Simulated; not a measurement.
# 1T-SiSTe bilayer (like faces together) in a perpendicular field

What dipole does a perpendicular field induce in the 1T-SiSTe bilayer (like faces together)? A positive field points along +c.

Main program and level: unnamed code; plane-wave DFT, LDA, built-in PAW, in the first sound run; inputs show where later runs differ.

**1. The structure**

The cell holds 6 atoms: 2 Te, 2 Si and 2 S. Cell: a = 3.361 Å, b = 3.361 Å, c = 46.210 Å, α = 90.0°, β = 90.0°, γ = 120.0°. Regions: layer 1: 1T-SiSTe, 3 atoms (1 Te, 1 Si and 1 S); layer 2: 1T-SiSTe, 3 atoms (1 Te, 1 Si and 1 S). Vacuum lies along c.

**2. Relaxing the slab**

The starting cell is a guess, so the in-plane lattice and the atoms are relaxed first, with the slab cut off from its images along the normal.

input.yaml reads:

```yaml
crystal:
  lattice:
    - [3.3612985, 0.0, 0.0]
    - [-1.68064925, 2.9109698907, 0.0]
    - [0.0, 0.0, 46.2095576966]
  atoms:
    - { symbol: Te, position: [0.6666666667, 0.3333333333, 0.4176625132] }
    - { symbol: Si, position: [0.0, 0.0, 0.4481832913] }
    - { symbol: S, position: [0.3333333333, 0.6666666667, 0.4675391829] }
    - { symbol: Te, position: [0.0, 0.0, 0.5823374868] }
    - { symbol: Si, position: [0.3333333333, 0.6666666667, 0.5518167087] }
    - { symbol: S, position: [0.6666666667, 0.3333333333, 0.5324608171] }
  periodic: [true, true, false]
kpoints:
  mp_grid: { grid: [12, 12, 1] }
hamiltonian:
  xc: lda
scf:
  occupations: { method: fermi_dirac, width: 0.05 }
  convergence: { dr2_threshold: 1.0e-09 }
relax:
  f_tol: 0.004
  max_steps: 90
  cell: {}
output:
  write_potential: true
  write_density: true
  volumetric_format: npy
```

Run with:

```bash
> dft run input.yaml --threads 4 --pin off --max-ram 6144MiB --backend cpu --events-out ev --progress --plain --runs-dir out
```

Numbers of over 12 decimals in the logs are rounded to 6 here.

Log:

```text
Warning: relax.cell: scf.convergence.dr2_threshold = 1e-9 eV is looser than the 1.93488142272e-10 eV advised for a relaxation that steers and ends on the stress (1e-10 eV for each atom of the cell: 6, times the square of relax.cell.stress_2d_tol = 0.05 N/m over 17.6 Å (the atoms' height at the walk's start and 5 Å past either face), 2.839e-2 GPa, over a crystal's default 0.05). What an SCF threshold leaves in a stress goes as its square root, and in the free energy as the threshold itself, and one threshold admits the most on a small cell: [figures from the program's tests cut] Set scf.convergence.dr2_threshold to 1.93488142272e-10 eV or tighter. [rest of the remark cut]
Engine: dft, aarch64-unknown-linux-gnu
Pseudopotentials: kind: paw
Pseudopotential: Te, paw, valence charge 16, recommended cutoff 420 eV (normal), Te.paw
Pseudopotential: Si, paw, valence charge 4, recommended cutoff 420 eV (normal), Si.paw
Pseudopotential: S, paw, valence charge 6, recommended cutoff 420 eV (normal), S.paw
Functional definition: SPW92
  exchange = slater_x
  correlation = pw_c
Crystal: 6 atoms, lattice volume = 452.144 Å³
Basis set: ecut = 420 eV, 8903 PW (Γ)
Bands: 32, of which v1, the nominal top of the filled ones, is band 26 counted from 1 (25 counted from 0)
Symmetry: 6 space group operations
Space group: P3m1 (ITA 156), of the structure as read, at distance tolerance 7.7e-5 Å
k-points: 19 of 144 (time reversal used)
Non-local potential: Te, projectors of the file, l = 0: 2, l = 1: 2, l = 2: 2, l = 3: 2
Non-local potential: Si, projectors of the file, l = 0: 2, l = 1: 2, l = 2: 2
Non-local potential: S, projectors of the file, l = 0: 2, l = 1: 2, l = 2: 2
PAW form: soft (Blöchl's): semilocal exchange-correlation on the pseudo side does not see the compensation charge
PAW frozen core: Te, regenerated for the run's functional, and the local potential with it (the file was generated under x = pbe(κ = 0.804, μ = 0.219515), c = pbe(β = 0.066725))
PAW frozen core: Si, regenerated for the run's functional, and the local potential with it (the file was generated under x = pbe(κ = 0.804, μ = 0.219515), c = pbe(β = 0.066725))
PAW frozen core: S, regenerated for the run's functional, and the local potential with it (the file was generated under x = pbe(κ = 0.804, μ = 0.219515), c = pbe(β = 0.066725))
PAW one-centre angular grid: Te, 590 points (default); XC on 64 Gauss nodes
PAW one-centre angular grid: Si, 110 points (default); XC on 64 Gauss nodes
PAW one-centre angular grid: S, 110 points (default); XC on 64 Gauss nodes
Initial density: superposition of atomic densities (neutral atoms: chi_scale 0, normalization atom), corrected by the library's trained network
Initial wavefunctions: pseudopotential atomic-orbital guess
Functional: x = slater, c = lda
SCF iter   1: F=—  HF=-16607.670937 eV  |F-HF|=—  |Δ(HF+E_count)|=         —  Δρ=3.23e-3  dr2=3.34e-2  ethr=1.77e-3  ⟨swp⟩=18.5  Hψ=5439  notcnv=0
preconditioner: auto → LDOS  [metal: Δε(μ)=0.066 eV  Ē_g=10.259 eV  σ=0.050 eV  W_gap=0.30  n_scr=26 (ndim 8)  ℏωp=9.9 eV  f_vac=0.741  D(μ)=1.80/eV (n_scr^D=12)  β→1.0]
SCF iter   2: F=—  HF=-16607.672704 eV  |F-HF|=—  |Δ(HF+E_count)|=   1.77e-3  Δρ=7.19e-4  dr2=6.53e-3  ethr=6.43e-5  ⟨swp⟩=4.2  Hψ=1760  notcnv=0  defer=21
SCF iter   3: F=—  HF=-16607.671915 eV  |F-HF|=—  |Δ(HF+E_count)|=   7.89e-4  Δρ=3.23e-4  dr2=1.12e-3  ethr=1.26e-5  ⟨swp⟩=3.3  Hψ=1345  notcnv=0  defer=21
SCF iter   4: F=—  HF=-16607.671659 eV  |F-HF|=—  |Δ(HF+E_count)|=   2.56e-4  Δρ=1.14e-4  dr2=1.10e-4  ethr=2.15e-6  ⟨swp⟩=3.0  Hψ=1309  notcnv=0  defer=21
SCF iter   5: F=—  HF=-16607.671635 eV  |F-HF|=—  |Δ(HF+E_count)|=   2.43e-5  Δρ=3.23e-5  dr2=5.30e-6  ethr=2.12e-7  ⟨swp⟩=3.7  Hψ=1551  notcnv=0  defer=21
SCF iter   6: F=—  HF=-16607.671637 eV  |F-HF|=—  |Δ(HF+E_count)|=   2.72e-6  Δρ=6.88e-6  dr2=4.22e-7  ethr=1.02e-8  ⟨swp⟩=3.5  Hψ=1448  notcnv=0  defer=21
SCF iter   7: F=—  HF=-16607.671604 eV  |F-HF|=—  |Δ(HF+E_count)|=   3.30e-5  Δρ=1.99e-6  dr2=3.34e-8  ethr=8.11e-10  ⟨swp⟩=3.3  Hψ=1276  notcnv=0  defer=21
SCF iter   8: F=-16607.671604 eV  HF=-16607.671604 eV  |F-HF|=4.69e-10  |Δ(HF+E_count)|=   1.47e-8  Δρ=3.45e-7  dr2=4.98e-10  ethr=1.92e-12  ⟨swp⟩=12.4  Hψ=6095  notcnv=0
SCF 1 converged in 8 iterations: F = -16607.671604 eV  dr2 = 4.98e-10
  greatest PAW one-centre occupation: 1.000 electrons in one spin orbital (limit 2), on the Te atom at site 3 (counted from 0), in its partial waves of l = 2
relax step   1: F+E_penalty+E_count = -16607.67160438 eV  Δ(F+E_penalty+E_count) = +0.000e0 eV  max|allowed force component| = 5.439e0 eV/Å  Δτ_max = 0.0000 Å  P = +39.150 N/m  Ω = 452.144 Å³  fix = [c, alpha, beta]  reactions: c +0.000 N/m  (8 SCF iters, accepted)
Crystal: 6 atoms, lattice volume = 462.925 Å³
Basis set: ecut = 420 eV, 9071 PW (Γ)
Initial density: handed on by an earlier stage of this run
Initial wavefunctions: those handed on with the density
iter 1 solved again at ethr=9.82e-4 eV; its pass at ethr=3.10e-3 eV (dr2=5.11e-1 eV) is discarded
SCF iter   1: F=—  HF=-16610.866239 eV  |F-HF|=—  |Δ(HF+E_count)|=         —  Δρ=7.46e-3  dr2=5.12e-1  ethr=9.82e-4  ⟨swp⟩=1.9  Hψ=5182  notcnv=0
preconditioner: auto → LDOS  [metal: Δε(μ)=0.084 eV  Ē_g=9.690 eV  σ=0.050 eV  W_gap=0.38  n_scr=26 (ndim 8)  ℏωp=9.8 eV  f_vac=0.730  D(μ)=2.29/eV (n_scr^D=12)  β→1.0]
SCF iter   2: F=—  HF=-16610.799640 eV  |F-HF|=—  |Δ(HF+E_count)|=   6.66e-2  Δρ=3.82e-3  dr2=1.79e-1  ethr=9.82e-4  ⟨swp⟩=3.7  Hψ=1234  notcnv=0  defer=4
SCF iter   3: F=—  HF=-16610.754788 eV  |F-HF|=—  |Δ(HF+E_count)|=   4.49e-2  Δρ=1.09e-3  dr2=1.39e-2  ethr=3.44e-4  ⟨swp⟩=3.8  Hψ=1194  notcnv=0  defer=14
SCF iter   4: F=—  HF=-16610.753241 eV  |F-HF|=—  |Δ(HF+E_count)|=   1.55e-3  Δρ=3.64e-4  dr2=1.09e-3  ethr=2.68e-5  ⟨swp⟩=3.2  Hψ=1218  notcnv=0  defer=13
SCF iter   5: F=—  HF=-16610.753117 eV  |F-HF|=—  |Δ(HF+E_count)|=   1.24e-4  Δρ=1.56e-4  dr2=2.94e-4  ethr=2.10e-6  ⟨swp⟩=3.1  Hψ=1279  notcnv=0  defer=12
SCF iter   6: F=—  HF=-16610.753075 eV  |F-HF|=—  |Δ(HF+E_count)|=   4.14e-5  Δρ=4.51e-5  dr2=1.47e-5  ethr=5.64e-7  ⟨swp⟩=3.7  Hψ=1369  notcnv=0  defer=12
SCF iter   7: F=—  HF=-16610.753072 eV  |F-HF|=—  |Δ(HF+E_count)|=   3.06e-6  Δρ=9.09e-6  dr2=1.55e-6  ethr=2.83e-8  ⟨swp⟩=3.2  Hψ=1265  notcnv=0  defer=12
SCF iter   8: F=—  HF=-16610.753041 eV  |F-HF|=—  |Δ(HF+E_count)|=   3.08e-5  Δρ=3.13e-6  dr2=1.25e-7  ethr=2.98e-9  ⟨swp⟩=4.0  Hψ=1583  notcnv=0  defer=12
SCF iter   9: F=—  HF=-16610.753041 eV  |F-HF|=—  |Δ(HF+E_count)|=   2.74e-8  Δρ=1.57e-6  dr2=1.34e-8  ethr=2.40e-10  ⟨swp⟩=2.6  Hψ=1125  notcnv=0  defer=12
[...]
SCF iter   8: F=—  HF=-16611.499401 eV  |F-HF|=—  |Δ(HF+E_count)|=   1.62e-8  Δρ=1.37e-6  dr2=8.96e-9  ethr=3.22e-10  ⟨swp⟩=3.0  Hψ=1300  notcnv=0
SCF iter   9: F=—  HF=-16611.499401 eV  |F-HF|=—  |Δ(HF+E_count)|=   7.64e-9  Δρ=4.56e-7  dr2=1.89e-9  ethr=1.92e-12  ⟨swp⟩=13.5  Hψ=5269  notcnv=0
SCF iter  10: F=-16611.499401 eV  HF=-16611.499401 eV  |F-HF|=1.78e-10  |Δ(HF+E_count)|=   1.14e-9  Δρ=1.81e-7  dr2=2.19e-10  ethr=1.92e-12  ⟨swp⟩=10.7  Hψ=4056  notcnv=0
SCF 3 converged in 10 iterations: F = -16611.499401 eV  dr2 = 2.19e-10
relax step   3: F+E_penalty+E_count = -16611.49940078 eV  Δ(F+E_penalty+E_count) = -7.464e-1 eV  max|allowed force component| = 3.945e-1 eV/Å  Δτ_max = 0.1940 Å  P = +7.649 N/m  Ω = 460.919 Å³  energy of the carried Pulay correction = -6.469e-4 eV  fix = [c, alpha, beta]  reactions: c +0.000 N/m  (10 SCF iters, accepted)
[...]
relax step   4: F+E_penalty+E_count = -16611.64057179 eV  Δ(F+E_penalty+E_count) = -1.412e-1 eV  max|allowed force component| = 2.852e-1 eV/Å  Δτ_max = 0.1708 Å  P = +3.832 N/m  Ω = 466.685 Å³  energy of the carried Pulay correction = -1.065e-3 eV  fix = [c, alpha, beta]  reactions: c +0.000 N/m  (9 SCF iters, accepted)
[...]
relax step   5: F+E_penalty+E_count = -16611.70180704 eV  Δ(F+E_penalty+E_count) = -6.124e-2 eV  max|allowed force component| = 9.011e-2 eV/Å  Δτ_max = 0.1166 Å  P = +0.909 N/m  Ω = 477.619 Å³  energy of the carried Pulay correction = -1.844e-3 eV  fix = [c, alpha, beta]  reactions: c +0.000 N/m  (9 SCF iters, accepted)
[...]
relax step   6: F+E_penalty+E_count = -16611.70511445 eV  Δ(F+E_penalty+E_count) = -3.307e-3 eV  max|allowed force component| = 3.263e-2 eV/Å  Δτ_max = 0.0264 Å  P = -0.240 N/m  Ω = 480.976 Å³  energy of the carried Pulay correction = -2.080e-3 eV  fix = [c, alpha, beta]  reactions: c -0.000 N/m  (8 SCF iters, accepted)
[...]
relax step   7: F+E_penalty+E_count = -16611.70581902 eV  Δ(F+E_penalty+E_count) = -7.046e-4 eV  max|allowed force component| = 1.792e-2 eV/Å  Δτ_max = 0.0140 Å  P = -0.066 N/m  Ω = 480.458 Å³  energy of the carried Pulay correction = -2.044e-3 eV  fix = [c, alpha, beta]  reactions: c -0.000 N/m  (7 SCF iters, accepted)
[...]
relax step   8: F+E_penalty+E_count = -16611.70620456 eV  Δ(F+E_penalty+E_count) = -3.855e-4 eV  max|allowed force component| = 3.301e-3 eV/Å  Δτ_max = 0.0216 Å  P = -0.019 N/m  Ω = 480.055 Å³  energy of the carried Pulay correction = -2.016e-3 eV  fix = [c, alpha, beta]  reactions: c -0.000 N/m  (8 SCF iters, accepted)
Initial wavefunctions: pseudopotential atomic-orbital guess (no wavefunctions were taken with the density)
iter 1 solved again at ethr=4.71e-7 eV; its pass at ethr=3.10e-3 eV (dr2=2.45e-4 eV) is discarded
SCF iter   1: F=—  HF=-16611.706462 eV  |F-HF|=—  |Δ(HF+E_count)|=         —  Δρ=1.34e-4  dr2=2.74e-6  ethr=4.71e-7  ⟨swp⟩=5.2  Hψ=7392  notcnv=0
preconditioner: auto → LDOS  [metal: Δε(μ)=0.019 eV  Ē_g=9.082 eV  σ=0.050 eV  W_gap=0.09  n_scr=26 (ndim 8)  ℏωp=9.6 eV  f_vac=0.711  D(μ)=2.09/eV (n_scr^D=12)  β→1.0]
SCF iter   2: F=—  HF=-16611.708176 eV  |F-HF|=—  |Δ(HF+E_count)|=   1.71e-3  Δρ=9.28e-6  dr2=1.06e-6  ethr=5.27e-9  ⟨swp⟩=4.1  Hψ=1513  notcnv=0
SCF iter   3: F=—  HF=-16611.708165 eV  |F-HF|=—  |Δ(HF+E_count)|=   1.10e-5  Δρ=4.02e-6  dr2=1.29e-7  ethr=2.05e-9  ⟨swp⟩=2.7  Hψ=1161  notcnv=0
SCF iter   4: F=—  HF=-16611.708175 eV  |F-HF|=—  |Δ(HF+E_count)|=   1.01e-5  Δρ=1.01e-6  dr2=6.72e-9  ethr=2.47e-10  ⟨swp⟩=4.0  Hψ=1516  notcnv=0
SCF iter   5: F=-16611.708176 eV  HF=-16611.708176 eV  |F-HF|=2.22e-8  |Δ(HF+E_count)|=   6.56e-7  Δρ=2.41e-7  dr2=6.56e-10  ethr=1.92e-12  ⟨swp⟩=19.1  Hψ=5983  notcnv=0
SCF 9 converged in 5 iterations: F = -16611.708176 eV  dr2 = 6.56e-10
relax step   9: F+E_penalty+E_count = -16611.70817554 eV  Δ(F+E_penalty+E_count) = -1.971e-3 eV  max|allowed force component| = 3.064e-3 eV/Å  Δτ_max = 0.0000 Å  P = -0.014 N/m  Ω = 480.055 Å³  fix = [c, alpha, beta]  reactions: c -0.000 N/m  stress off target by 1.44e-2 N/m on what of the cell is left free  SCF on the basis re-selected at this cell (its energy is not comparable with the rows above)  (5 SCF iters)
basis re-selected at this cell: Δ(F+E_penalty+E_count) = -1.971e-3 eV, ΔP = +0.004 N/m vs the last step (what re-selecting the basis moved, of the pressure what is left beyond the Pulay correction that the steps carried, after the strain that the cell walked since its last selection, with what the two solves' SCF thresholds leave and, on support functions, any second-order correction that the steps lacked; it is no m [...]
WARN: The output density's exchange-correlation potential varies sharply where the density is thin. Do not read a vacuum level from v_tot or v_xc, or from such a field of the output density. On a cell that repeats whose density bears no net charge and no dipole along the vacuum's axis use v_es (v_loc + v_h of the components); under efield.dipole_correction with no amplitude use v_es + v_field, which holds any externa [...]
SCF converged after 5 iterations
Free energy (F): -16611.708176 eV
Harris-Foulkes:  -16611.708176 eV  (|F-HF|=2.22e-8)
Internal energy: -16611.690965 eV  (E = F + TS)
E sigma→0 (E₀):  -16611.699570 eV
Entropy (-TS):   -0.017211 eV (-2.868 meV/atom)
Fermi energy:    -4.555275 eV
--- Per-component energies (eV) ---
  E_band       = -1177.289161
  E_kinetic    = 665.721017
  E_local      = -173413.527344  (includes V_loc(G=0)·N_el)
  E_nonlocal   = -499.204447
  E_hartree    = 86667.393371
  E_xc         = -552.947576
  E_vxc        = -483.639573  (∫ρ·V_xc dr)
  E_paw        = -11129.240297  (= ΣΔE_a)
  E_vpaw       = -781.420258  (= ΣTr[D̂ρ^β])
  E_aug_tail   = -0.000351  (compensation charges beyond the density's cutoff)
  E_ewald      = 81648.282283
  E_core_change = 1.832379  (= ΣΔE_core)
  E_smearing   = -0.017211  (= −TS)
  E_closure    = 0.000000  (closes the sum)
  Σ components = -16611.708176   (vs F -16611.708176, Δ=0.00e0)
--- Forces (eV/Å), atoms counted from 1 ---
  atom   1  Te    -0.00000000     0.00000000     0.00059194
  atom   2  Si    -0.00000000     0.00000000    -0.00240000
  atom   3  S      0.00000000     0.00000000     0.00081461
  atom   4  Te     0.00000000     0.00000000    -0.00076040
  atom   5  Si     0.00000000     0.00000000     0.00313411
  atom   6  S      0.00000000     0.00000000    -0.00095910
  max |Σ_I F_I| component: 4.21e-4 eV/Å
--- 2D stress c σ (N/m, compression-positive) ---
       -0.014438      -0.000000      -0.000000
       -0.000000      -0.014438      -0.000000
       -0.000000      -0.000000      -0.000000
  P = ½ c Tr σ = -0.0144 N/m
--- Band table (eV; the first three rows and the last of 19) ---
  k-point 0: bands = [... 22 lower, -4.0204, -4.0204, -3.9787, -3.9787, -3.6523, -3.3094, -1.2616, -1.2436, ... 2 higher]
  k-point 1: bands = [... 22 lower, -4.8253, -4.7830, -4.0946, -4.0526, -3.1083, -2.9036, -1.3765, -1.3166, ... 2 higher]
  k-point 2: bands = [... 22 lower, -6.2623, -6.0777, -4.3623, -4.3141, -3.0094, -2.9062, -1.4976, -1.3140, ... 2 higher]
  k-point 18: bands = [... 22 lower, -7.2530, -7.2187, -6.4591, -6.3882, -4.0982, -4.0336, -0.9480, -0.8469, ... 2 higher]
  the weakly bound empty levels are not read free of the cell's end (no_gap_told)
--- Relaxed structure (8 steps of the walk, 8 accepted, 1 SCFs on fresh bases) ---
  F+E_penalty+E_count = -16611.70817554 eV   max|allowed force component| = 3.064e-3 eV/Å   (the final SCF, on the basis selected at the relaxed cell)
  cell:  # Å, volume = 480.0551 Å³
    - [3.463493, 0.0, 0]
    - [-1.731747, 2.999473, 0]
    - [0, 0, 46.2095576966]
  atoms:
    - { symbol: Te, position: [0.666667, 0.333333, 0.403129] }
    - { symbol: Si, position: [0, 0, 0.441063] }
    - { symbol: S, position: [0.333333, 0.666667, 0.467713] }
    - { symbol: Te, position: [0, 0, 0.596951] }
    - { symbol: Si, position: [0.333333, 0.666667, 0.558914] }
    - { symbol: S, position: [0.666667, 0.333333, 0.532231] }
```

The job ended after 68 s (4 threads of Arm Neoverse V1, shared host; peak memory 0.82 GiB; 4.4 min of CPU time).

Step by step:

```
step  energy less that of the first step (eV)  largest force component (eV/Å)  volume (Å³)
   1                                   0.0000                          5.4389       452.14
   2                                  -3.0814                          2.5187       462.92
   3                                  -3.8278                          0.3945       460.92
   4                                  -3.9690                          0.2852       466.68
   5                                  -4.0302                          0.0901       477.62
   6                                  -4.0335                          0.0326       480.98
   7                                  -4.0342                          0.0179       480.46
   8                                  -4.0346                          0.0033       480.06
  9*                                  -4.0366                          0.0031       480.06
```

Relaxation steps marked * repeat the geometry before them on a plane-wave basis chosen anew for their cell, so energy and pressure can jump there.

Forces are held to the 6 operations that the run works with; a distortion that breaks them can't arise in this run.

```
cell as run  before  after  change
      a (Å)   3.361  3.463  +3.0 %
      b (Å)   3.361  3.463  +3.0 %
```

The atoms that moved most (Å, along periodic axes as changes of fractional coordinates times the final cell, across vacuum about the mean position):

```
atom     dx     dy      dz  length
 Te4  0.000  0.000   0.675   0.675
 Te1  0.000  0.000  -0.672   0.672
 Si2  0.000  0.000  -0.329   0.329
 Si5  0.000  0.000   0.328   0.328
  S6  0.000  0.000  -0.011   0.011
  S3  0.000  0.000   0.008   0.008
```

Final coordinates:

```xyz
6
Lattice="3.4635 0.0000 0.0000 -1.7317 2.9995 0.0000 0.0000 0.0000 46.2096" Properties=species:S:1:pos:R:3
Te    1.7317    0.9998   18.6284
Si    0.0000    0.0000   20.3813
S     0.0000    1.9996   21.6128
Te    0.0000    0.0000   27.5848
Si    0.0000    1.9996   25.8272
S     1.7317    0.9998   24.5942
```

Numbers from this step:

```yaml
energy_at_zero_smearing: -16611.6996 eV
```

The lattice constant a goes from 3.361 to 3.463 Å.

(Continued in part 2 of 4.)

[Logs are printed without paths, hosts, clocks, repeated set-up lines and the standing remarks that a program may print on its own settings, such as how far it seeks lower states.]

[Hosts, paths, dates, database ids (printed as entryN), source tags and the programs' standing remarks are cut or masked in the printed files.]

[Maps of the electrostatic potential energy from the program leave out the sawtooth potential of an applied field or a dipole correction, so their vacuum need not be flat; planar profiles and work functions include it.]
